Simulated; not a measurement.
# TiSi (model cell, started as CsCl type): phonon inputs changed

Wanted: the effect of changed and faulty phonon settings on TiSi (model cell, started as CsCl type).

Method: DFT PBEsol, scalar-relativistic, plane waves, PAW.

The structure was built from a prototype and need not be the compound's stable phase.

**1. Starting point**

Symmetry: Pm-3m, No. 221, cubic system. The conventional cell has a = 3.079 Å, b = 3.079 Å, c = 3.079 Å, α = 90.00°, β = 90.00°, γ = 90.00°. Nearest to Ti lie 8 Si at 2.67 Å. Nearest to Si lie 8 Ti at 2.67 Å. Farther neighbours are not listed.

Structure file:

```cif
data_structure
_symmetry_space_group_name_H-M 'P 1'
_symmetry_Int_Tables_number 1
_cell_length_a 3.0785
_cell_length_b 3.0785
_cell_length_c 3.0785
_cell_angle_alpha 90.000
_cell_angle_beta 90.000
_cell_angle_gamma 90.000
_cell_volume 29.18
loop_
_atom_site_label
_atom_site_type_symbol
_atom_site_fract_x
_atom_site_fract_y
_atom_site_fract_z
_atom_site_occupancy
Ti1 Ti 0.00000 0.00000 0.00000 1
Si2 Si 0.50000 0.50000 0.50000 1
```

**2. The dispersion**

The cell comes from relaxations at this level that are not shown. Stability and thermal properties need the whole zone. Linear response on a 4×4×4 q mesh gives force constants as far as a supercell of that size would.

Input file input.yaml:

```yaml
crystal:
  lattice:
    - [3.0785452698, 0.0, 0.0]
    - [0.0, 3.0785452698, 0.0]
    - [0.0, 0.0, 3.0785452698]
  atoms:
    - { symbol: Ti, position: [0.0, 0.0, 0.0] }
    - { symbol: Si, position: [0.5, 0.5, 0.5] }
kpoints:
  mp_grid: { grid: [12, 12, 12] }
hamiltonian:
  xc: pbesol
scf:
  occupations: { method: methfessel_paxton, width: 0.15 }
output:
  eigenvalues: true
phonons:
  method: dfpt
  qmesh: [4, 4, 4]
  temperatures: { t_max: 1000, t_step: 50 }
  qpath:
    path:
      - [[0.0, 0.0, 0.0], [0.0, 0.5, 0.0], [0.5, 0.5, 0.0], [0.0, 0.0, 0.0], [0.5, 0.5, 0.5], [0.0, 0.5, 0.0]]
      - [[0.5, 0.5, 0.5], [0.5, 0.5, 0.0]]
    npoints: 10
```

Launch:

```console
$ dft run input.yaml --threads 4 --pin off --max-ram 7168MiB --backend cpu --events-out ev --progress --plain --runs-dir out
```

Numbers of over 12 decimals in the logs are rounded to 6 here.

What it wrote:

```text
Engine: dft, aarch64-unknown-linux-gnu
Pseudopotentials: kind: paw
Pseudopotential: Ti, paw, valence charge 12, recommended cutoff 420 eV (normal), Ti.paw
Pseudopotential: Si, paw, valence charge 4, recommended cutoff 420 eV (normal), Si.paw
Functional definition: PBEsol
  exchange = pbesol_x
  correlation = pbesol_c
Crystal: 2 atoms, lattice volume = 29.177 Å³
Basis set: ecut = 420 eV, 587 PW (Γ), exchange–correlation on 48×48×48 points (8 copies of the dense FFT grid, shifted against one another)
Bands: 12, of which v1, the nominal top of the filled ones, is band 8 counted from 1 (7 counted from 0)
Symmetry: 48 space group operations
k-points: 84 of 1728
Non-local potential: Ti, projectors of the file, l = 0: 3, l = 1: 2, l = 2: 3, l = 3: 1
Non-local potential: Si, projectors of the file, l = 0: 2, l = 1: 2, l = 2: 2
PAW form: soft (Blöchl's): semilocal exchange-correlation on the pseudo side does not see the compensation charge
PAW frozen core: Ti, regenerated for the run's functional, and the local potential with it (the file was generated under x = pbe(κ = 0.804, μ = 0.219515), c = pbe(β = 0.066725))
PAW frozen core: Si, regenerated for the run's functional, and the local potential with it (the file was generated under x = pbe(κ = 0.804, μ = 0.219515), c = pbe(β = 0.066725))
PAW one-centre angular grid: Ti, 590 points (default); XC on 64 Gauss nodes
PAW one-centre angular grid: Si, 110 points (default); XC on 64 Gauss nodes
Initial density: superposition of atomic densities (neutral atoms: chi_scale 0, normalization atom), corrected by the library's trained network
Initial wavefunctions: pseudopotential atomic-orbital guess
Functional: x = pbesol(κ = 0.804, μ = 0.123457), c = pbesol(β = 0.046)
SCF iter   1: F=—  HF=-3096.096648 eV  |F-HF|=—  |Δ(HF+E_count)|=         —  Δρ=5.16e-3  dr2=1.29e-2  ethr=1.77e-3  ⟨swp⟩=5.0  Hψ=5329  notcnv=0
preconditioner: auto → none  [metal: Δε(μ)=0.028 eV  Ē_g=6.026 eV  σ=0.150 eV  W_gap=0.16  n_scr=6 (ndim 8)  ℏωp=19.4 eV  f_vac=0.000  D(μ)=3.27/eV (n_scr^D=32)  sad-step TF]
SCF iter   2: F=—  HF=-3096.095235 eV  |F-HF|=—  |Δ(HF+E_count)|=   1.41e-3  S|Δr|=    0.00e0  Δρ=3.84e-3  dr2=8.04e-3  ethr=8.09e-5  ⟨swp⟩=1.0  Hψ=1680  notcnv=0
SCF iter   3: F=—  HF=-3096.093582 eV  |F-HF|=—  |Δ(HF+E_count)|=   1.65e-3  S|Δr|=    0.00e0  Δρ=7.31e-4  dr2=9.36e-5  ethr=5.03e-5  ⟨swp⟩=2.1  Hψ=1221  notcnv=0
SCF iter   4: F=—  HF=-3096.093572 eV  |F-HF|=—  |Δ(HF+E_count)|=   1.04e-5  S|Δr|=    0.00e0  Δρ=1.40e-4  dr2=1.37e-6  ethr=5.85e-7  ⟨swp⟩=2.6  Hψ=1625  notcnv=0
SCF iter   5: F=—  HF=-3096.093572 eV  |F-HF|=—  |Δ(HF+E_count)|=   1.35e-7  S|Δr|=    0.00e0  Δρ=1.13e-5  dr2=4.34e-8  ethr=8.54e-9  ⟨swp⟩=2.4  Hψ=1352  notcnv=0
SCF iter   6: F=—  HF=-3096.093572 eV  |F-HF|=—  |Δ(HF+E_count)|=   6.91e-9  S|Δr|=    0.00e0  Δρ=1.30e-6  dr2=4.16e-10  ethr=2.71e-10  ⟨swp⟩=2.3  Hψ=1329  notcnv=0
SCF iter   7: F=-3096.093572 eV  HF=-3096.093572 eV  |F-HF|=9.09e-13  |Δ(HF+E_count)|=  5.32e-11  S|Δr|=    0.00e0  Δρ=5.66e-8  dr2=6.68e-13  ethr=1.00e-12  ⟨swp⟩=3.9  Hψ=4266  notcnv=0
SCF 1 converged in 7 iterations: F = -3096.093572 eV  dr2 = 6.68e-13
  greatest PAW one-centre occupation: 0.999 electrons in one spin orbital (limit 2), on the Ti atom at site 0 (counted from 0), in its partial waves of l = 0
Initial density: read from a saved state, or passed on in memory by an earlier SCF of this step, an earlier step, the calling program or the single point that the run made first
iter 1 solved again at ethr=6.88e-9 eV; its pass at ethr=3.10e-3 eV (dr2=1.10e-6 eV) is discarded
SCF iter   1: F=—  HF=-3096.093572 eV  |F-HF|=—  |Δ(HF+E_count)|=         —  Δρ=6.35e-8  dr2=3.84e-13  ethr=6.88e-9  ⟨swp⟩=3.0  Hψ=8410  notcnv=0
eigensolver tolerance schedule: the retry pair's looser diagonalisation over-reported the residual by 2867937.90 of it (diagonalisation noise at an unbounded share of the residual, at the tolerance the schedule requests for it); recorded, not acted on — ethr = c·dr2/N_el stays at c = 1.0e-1
preconditioner: auto → none  [metal: Δε(μ)=0.025 eV  Ē_g=6.052 eV  σ=0.150 eV  W_gap=0.14  n_scr=6 (ndim 8)  ℏωp=19.4 eV  f_vac=0.000  D(μ)=3.28/eV (n_scr^D=32)]
SCF iter   2: F=-3096.093572 eV  HF=-3096.093572 eV  |F-HF|=1.36e-12  |Δ(HF+E_count)|=  9.81e-10  S|Δr|=    0.00e0  Δρ=5.56e-8  dr2=1.16e-12  ethr=1.00e-12  ⟨swp⟩=4.2  Hψ=3676  notcnv=0
SCF 2 converged in 2 iterations: F = -3096.093572 eV  dr2 = 1.16e-12
phonons: the bands overlap, so this run is a metal and interpolates without the dipole-dipole term. If the crystal is really an insulator or semiconductor, its LO-TO splitting is missing
NSCF: frozen V_eff on 84 k-points
NSCF: frozen V_eff on 196 k-points
DFPT response loops at q = (0, 0, 0) (fractional): preconditioner auto → Kerker (q_TF=auto, 2.468 Å⁻¹) (partly filled bands, converged f_vac=0.000); β = 1.00, the filter's whole step (`scf.mixing.beta` (0.50) is not read by the response loops under this deck's `scf.mixing.preconditioner`; to damp them name `kerker` or `kerker_dos`, under which they read `scf.mixing.beta`, and type it under 1.00, their step now; both keys bind the ground state too); Broyden in place of MSR1
NSCF: frozen V_eff on 1176 k-points
DFPT response loops at q = (0, 0, 0.25) (fractional): mixed as the last ones told, above
NSCF: frozen V_eff on 686 k-points
DFPT response loops at q = (0, 0, -0.5) (fractional): mixed as the last ones told, above
NSCF: frozen V_eff on 2016 k-points
DFPT response loops at q = (0, 0.25, 0.25) (fractional): mixed as the last ones told, above
NSCF: frozen V_eff on 1176 k-points
DFPT response loops at q = (0, 0.25, -0.5) (fractional): mixed as the last ones told, above
NSCF: frozen V_eff on 686 k-points
DFPT response loops at q = (0, -0.5, -0.5) (fractional): mixed as the last ones told, above
NSCF: frozen V_eff on 1872 k-points
DFPT response loops at q = (0.25, 0.25, 0.25) (fractional): mixed as the last ones told, above
NSCF: frozen V_eff on 2016 k-points
DFPT response loops at q = (0.25, 0.25, -0.5) (fractional): mixed as the last ones told, above
NSCF: frozen V_eff on 1176 k-points
DFPT response loops at q = (0.25, -0.5, -0.5) (fractional): mixed as the last ones told, above
NSCF: frozen V_eff on 392 k-points
DFPT response loops at q = (-0.5, -0.5, -0.5) (fractional): mixed as the last ones told, above
SCF converged after 7 iterations
Stability not checked: this state was not tested for a lower state beside it, because cold or Methfessel-Paxton smearing, or corrected tetrahedra, fill the levels in a way that the test cannot read (fill_not_monotonic; see scf.lower_state_search)
Free energy (F): -3096.093572 eV
Harris-Foulkes:  -3096.093572 eV  (|F-HF|=9.09e-13)
Internal energy: -3096.093027 eV  (E = F + TS)
E sigma→0 (E₀):  -3096.093436 eV
Entropy (-TS):   -0.000545 eV (-0.273 meV/atom)
Fermi energy:    13.264895 eV
Step filling:    the computed levels leave a gap of 0.0152 eV = 0.1 smearing widths at the electron count; against every level under it full and every level over it empty, smearing changes F+E_penalty+E_count by +0.143 meV and its σ→0 estimate by +0.279 meV
--- Per-component energies (eV) ---
  E_band       = -127.331636
  E_kinetic    = 316.728291
  E_local      = -928.353150  (includes V_loc(G=0)·N_el)
  E_nonlocal   = 35.761761
  E_hartree    = 396.685520
  E_xc         = -153.543836
  E_vxc        = -171.172234  (∫ρ·V_xc dr)
  E_paw        = -1521.796854  (= ΣΔE_a)
  E_vpaw       = -173.667486  (= ΣTr[D̂ρ^β])
  E_aug_tail   = 0.000117  (compensation charges beyond the density's cutoff)
  E_ewald      = -1241.745820
  E_core_change = 0.170945  (= ΣΔE_core)
  E_smearing   = -0.000545  (= −TS)
  E_closure    = 0.000000  (closes the sum)
  Σ components = -3096.093572   (vs F -3096.093572, Δ=0.00e0)
--- Band table (eV; the first three rows and the last of 84) ---
  k-point 0: bands = [... 4 lower, 1.8219, 11.6352, 11.6352, 15.3784, 15.3784, 15.3784, 15.8607, 15.8607]
  k-point 1: bands = [... 4 lower, 1.9355, 11.4739, 11.6951, 14.8276, 14.8276, 15.3964, 15.6207, 16.4861]
  k-point 2: bands = [... 4 lower, 2.2703, 10.8903, 11.8669, 14.1820, 14.1820, 15.3517, 15.4461, 17.3627]
  k-point 83: bands = [... 4 lower, 8.8864, 8.8864, 8.8864, 9.8629, 16.2695, 16.2695, 16.2695, 16.6097]
--- Phonons (Γ-DFPT): 2 representative perturbations + reference (Σ response iterations 6) ---
  ASR residual: 8.262e-6 → 0.000e0 eV/Å²; symmetrization residual: 1.590e-6 eV/Å²
  ASR residual per site (eV/Å²): 8.26e-6 3.03e-6
  Γ frequencies (cm⁻¹): 0.00 0.00 0.00 275.55 275.55 275.55
--- Phonons (arbitrary-q DFPT): 10 irreducible q on the 4×4×4 mesh ---
  q = [0.0000, 0.0000, 0.0000] (star 1, of the zone-centre solve; hermiticity 6.44e-7, symmetrization 4.24e-12): -0.00 -0.00 0.00 275.55 275.55 275.55
  q = [0.0000, 0.0000, 0.2500] (star 6, 4 solved perturbations in 1848 linear systems a pass and spin channel, the states on 588 of 1728 k-point pairs; hermiticity 9.69e-7, symmetrization 3.17e-12): -119.40 -119.40 -107.96 261.22 261.22 279.04
  q = [0.0000, 0.0000, -0.5000] (star 3, 4 solved perturbations in 1078 linear systems a pass and spin channel, the states on 343 of 1728 k-point pairs; hermiticity 2.64e-14, symmetrization 1.57e-12): -114.28 -114.28 166.98 181.79 188.51 188.51
  q = [0.0000, 0.2500, 0.2500] (star 12, 4 solved perturbations in 3108 linear systems a pass and spin channel, the states on 1008 of 1728 k-point pairs; hermiticity 6.93e-7, symmetrization 7.64e-14): -193.58 -56.26 148.64 182.59 253.70 301.22
  q = [0.0000, 0.2500, -0.5000] (star 12, 6 solved perturbations on 588 of 1728 k-point pairs; hermiticity 2.73e-7, symmetrization 9.99e-15): -140.37 -94.76 107.84 203.60 266.76 271.35
  q = [0.0000, -0.5000, -0.5000] (star 3, 4 solved perturbations in 1078 linear systems a pass and spin channel, the states on 343 of 1728 k-point pairs; hermiticity 2.70e-8, symmetrization 4.10e-13): -191.42 -191.42 130.60 175.98 304.80 304.80
  q = [0.2500, 0.2500, 0.2500] (star 8, 2 solved perturbations on 936 of 1728 k-point pairs; hermiticity 4.59e-7, symmetrization 1.08e-12): -146.03 -146.03 83.82 242.20 264.84 264.84
  q = [0.2500, 0.2500, -0.5000] (star 12, 4 solved perturbations in 3108 linear systems a pass and spin channel, the states on 1008 of 1728 k-point pairs; hermiticity 3.17e-7, symmetrization 3.01e-13): -127.21 -111.69 128.73 175.92 265.79 274.12
  q = [0.2500, -0.5000, -0.5000] (star 6, 4 solved perturbations in 1848 linear systems a pass and spin channel, the states on 588 of 1728 k-point pairs; hermiticity 2.33e-9, symmetrization 2.51e-13): -110.17 -110.17 158.00 173.70 256.47 256.47
  q = [-0.5000, -0.5000, -0.5000] (star 1, 2 solved perturbations on 196 of 1728 k-point pairs; hermiticity 1.55e-14, symmetrization 2.55e-12): 80.87 80.87 80.87 164.57 164.57 164.57
  sum rule: each row above includes the acoustic sum rule's correction from the zone centre's row sums; it moved no ω² by more than (0.22 cm⁻¹)²
  mesh force constants: q→R imaginary residual 8.76e-18; ASR residual 8.262e-6 → 0.000e0 eV/Å²; symmetrization residual 1.998e-15 eV/Å²
  interpolated dispersion: 62 rows × 6 modes
  density of states and harmonic sums: on the 20×20×20 q-mesh, interpolated from the force constants of a 4×4×4 supercell (no non-analytic term)
  largest difference from the sums on the solved wave vectors: F 4.00e-2 eV, S 5.10e-5 and C_V 1.37e-5 eV/K
  zero-point energy: 0.052374 eV/cell   skipped modes (ω ≤ 0): 559, of them read as no rigid motion or as one in doubt: 556 (1.950e0 modes/cell left out, lowest -193.58 cm⁻¹)   left out of the sums: 3.25e-1 of the cell's modes: C_V's classical limit lies that fraction below 3 k_B per atom; for a crystal, a wire or a layer, F and S can be off by more, and a phonons.interpolated_qmesh denser along its periods is the remedy for the sampling
```

It took 2 min on 4 threads of Arm Neoverse V2, shared host; peak memory 1.2 GiB.

Numbers from this step:

```yaml
volume_per_atom: 14.59 Å³
gap_on_the_k_mesh: 0 eV
sum_rule_residual_before_enforcement: 8.26e-6 eV/Å²
lowest_frequency_on_the_path: -193.6 cm⁻¹
point_group: m-3m
highest_frequency_on_the_path_or_at_a_solved_wavevector: 304.8 cm⁻¹
highest_optical_mode_at_the_zone_centre_no_lo_to_term: 275.6 cm⁻¹
lowest_optical_zone_centre_mode: 275.6 cm⁻¹
lowest_mode_on_the_q_mesh_acoustic_modes_at_gamma_apart: -193.6 cm⁻¹
```

Frequencies (cm⁻¹) solved at each irreducible wavevector; negative means imaginary. Frequencies by wavevector, by row:

| q in reciprocal lattice units | star | mode 1 | mode 2 | mode 3 | mode 4 | mode 5 | mode 6 |
| --- | --- | --- | --- | --- | --- | --- | --- |
| 0 0 0 | 1 | 0 | 0 | 0 | 275.6 | 275.6 | 275.6 |
| 0 0 0.25 | 6 | -119.4 | -119.4 | -108 | 261.2 | 261.2 | 279 |
| 0 0 -0.5 | 3 | -114.3 | -114.3 | 167 | 181.8 | 188.5 | 188.5 |
| 0 0.25 0.25 | 12 | -193.6 | -56.3 | 148.6 | 182.6 | 253.7 | 301.2 |
| 0 0.25 -0.5 | 12 | -140.4 | -94.8 | 107.8 | 203.6 | 266.8 | 271.4 |
| 0 -0.5 -0.5 | 3 | -191.4 | -191.4 | 130.6 | 176 | 304.8 | 304.8 |
| 0.25 0.25 0.25 | 8 | -146 | -146 | 83.8 | 242.2 | 264.8 | 264.8 |
| 0.25 0.25 -0.5 | 12 | -127.2 | -111.7 | 128.7 | 175.9 | 265.8 | 274.1 |
| 0.25 -0.5 -0.5 | 6 | -110.2 | -110.2 | 158 | 173.7 | 256.5 | 256.5 |
| -0.5 -0.5 -0.5 | 1 | 80.9 | 80.9 | 80.9 | 164.6 | 164.6 | 164.6 |

Symmetry leaves 10 wavevectors to solve. The lowest mode among them, the acoustic zeros apart, lies at q = (0, 0.25, 0.25) and is imaginary, 193.6i cm⁻¹, so the energy falls along it.

**3. Test: listed wavevectors**

The change under test: listed wavevectors. Wavevectors can be solved one by one, with no interpolation.

input.yaml, the sections that differ from step 2:

```yaml
phonons:
  method: dfpt
  qpoints: [[0.5, 0, 0], [0.5, 0.5, 0], [0.25, 0, 0]]
# crystal, kpoints, hamiltonian, scf, output: as in step 2
```

What it wrote:

```text
[...]
Crystal: 2 atoms, lattice volume = 29.177 Å³
Basis set: ecut = 420 eV, 587 PW (Γ), exchange–correlation on 48×48×48 points (8 copies of the dense FFT grid, shifted against one another)
Bands: 12, of which v1, the nominal top of the filled ones, is band 8 counted from 1 (7 counted from 0)
Symmetry: 48 space group operations
k-points: 84 of 1728
[...]
SCF iter   1: F=—  HF=-3096.096648 eV  |F-HF|=—  |Δ(HF+E_count)|=         —  Δρ=5.16e-3  dr2=1.29e-2  ethr=1.77e-3  ⟨swp⟩=5.0  Hψ=5329  notcnv=0
[...]
SCF iter   7: F=-3096.093572 eV  HF=-3096.093572 eV  |F-HF|=9.09e-13  |Δ(HF+E_count)|=  5.32e-11  S|Δr|=    0.00e0  Δρ=5.66e-8  dr2=6.68e-13  ethr=1.00e-12  ⟨swp⟩=3.9  Hψ=4266  notcnv=0
SCF 1 converged in 7 iterations: F = -3096.093572 eV  dr2 = 6.68e-13
[...]
NSCF: frozen V_eff on 84 k-points
[...]
SCF converged after 7 iterations
[...]
Free energy (F): -3096.093572 eV
[...]
Internal energy: -3096.093027 eV  (E = F + TS)
E sigma→0 (E₀):  -3096.093436 eV
Entropy (-TS):   -0.000545 eV (-0.273 meV/atom)
Fermi energy:    13.264895 eV
[...]
--- Band table (eV; the first three rows and the last of 84) ---
  k-point 0: bands = [... 4 lower, 1.8219, 11.6352, 11.6352, 15.3784, 15.3784, 15.3784, 15.8607, 15.8607]
  k-point 1: bands = [... 4 lower, 1.9355, 11.4739, 11.6951, 14.8276, 14.8276, 15.3964, 15.6207, 16.4861]
  k-point 2: bands = [... 4 lower, 2.2703, 10.8903, 11.8669, 14.1820, 14.1820, 15.3517, 15.4461, 17.3627]
  k-point 83: bands = [... 4 lower, 8.8864, 8.8864, 8.8864, 9.8629, 16.2695, 16.2695, 16.2695, 16.6097]
[...]
ASR residual: 8.262e-6 → 0.000e0 eV/Å²; symmetrization residual: 1.590e-6 eV/Å²
  ASR residual per site (eV/Å²): 8.26e-6 3.03e-6
  Γ frequencies (cm⁻¹): 0.00 0.00 0.00 275.55 275.55 275.55
  non-analytic LO–TO correction: not included (Born effective charges unavailable; polar crystals: no LO–TO splitting at Γ)
--- Phonons (arbitrary-q DFPT): 3 explicit q-points ---
  q = [0.5, 0, 0] (4 solved perturbations in 1078 linear systems a pass and spin channel, the states on 343 of 1728 k-point pairs; hermiticity 7.13e-14, symmetrization 3.92e-14): -114.28 -114.28 166.98 181.79 188.51 188.51
[...]
```

Run time: 31 s. Hardware: 4 threads; peak memory 0.8 GiB.

Frequencies (cm⁻¹) solved at each listed wavevector; negative means imaginary. Points related by symmetry give equal rows. Frequencies by wavevector, by row:

```
q in reciprocal lattice units  mode 1  mode 2  mode 3  mode 4  mode 5  mode 6
                      0.5 0 0  -114.3  -114.3     167   181.8   188.5   188.5
                    0.5 0.5 0  -191.4  -191.4   130.6     176   304.8   304.8
                     0.25 0 0  -119.4  -119.4    -108   261.2   261.2     279
```

Patterns of degenerate modes are one choice out of their space. The modes at Γ (shares of kinetic energy by element, %):

```csv
mode,frequency (cm⁻¹),symmetry,Ti %,Si %
1,0.0,acoustic,63,37
2,0.0,acoustic,63,37
3,0.0,acoustic,63,37
4,275.6,T1u,37,63
5,275.6,T1u,37,63
6,275.6,T1u,37,63
```

Displacements in mode 5 (275.6 cm⁻¹), the largest set to 1:
```
Ti1  0.00 -0.39 -0.59
Si2  0.00  0.66  1.00
```

Solved one by one, the lowest modes are -114.3 cm⁻¹ at q = (0.5, 0, 0), -191.4 cm⁻¹ at q = (0.5, 0.5, 0) and -119.4 cm⁻¹ at q = (0.25, 0, 0).

[end of part 1 of 2]

[Logs are printed without paths, hosts, clocks, repeated set-up lines and the standing remarks that a program may print on its own settings, such as how far it seeks lower states.]

[Hosts, paths, dates, database ids (printed as entryN), source tags and the programs' standing remarks are cut or masked in the printed files.]
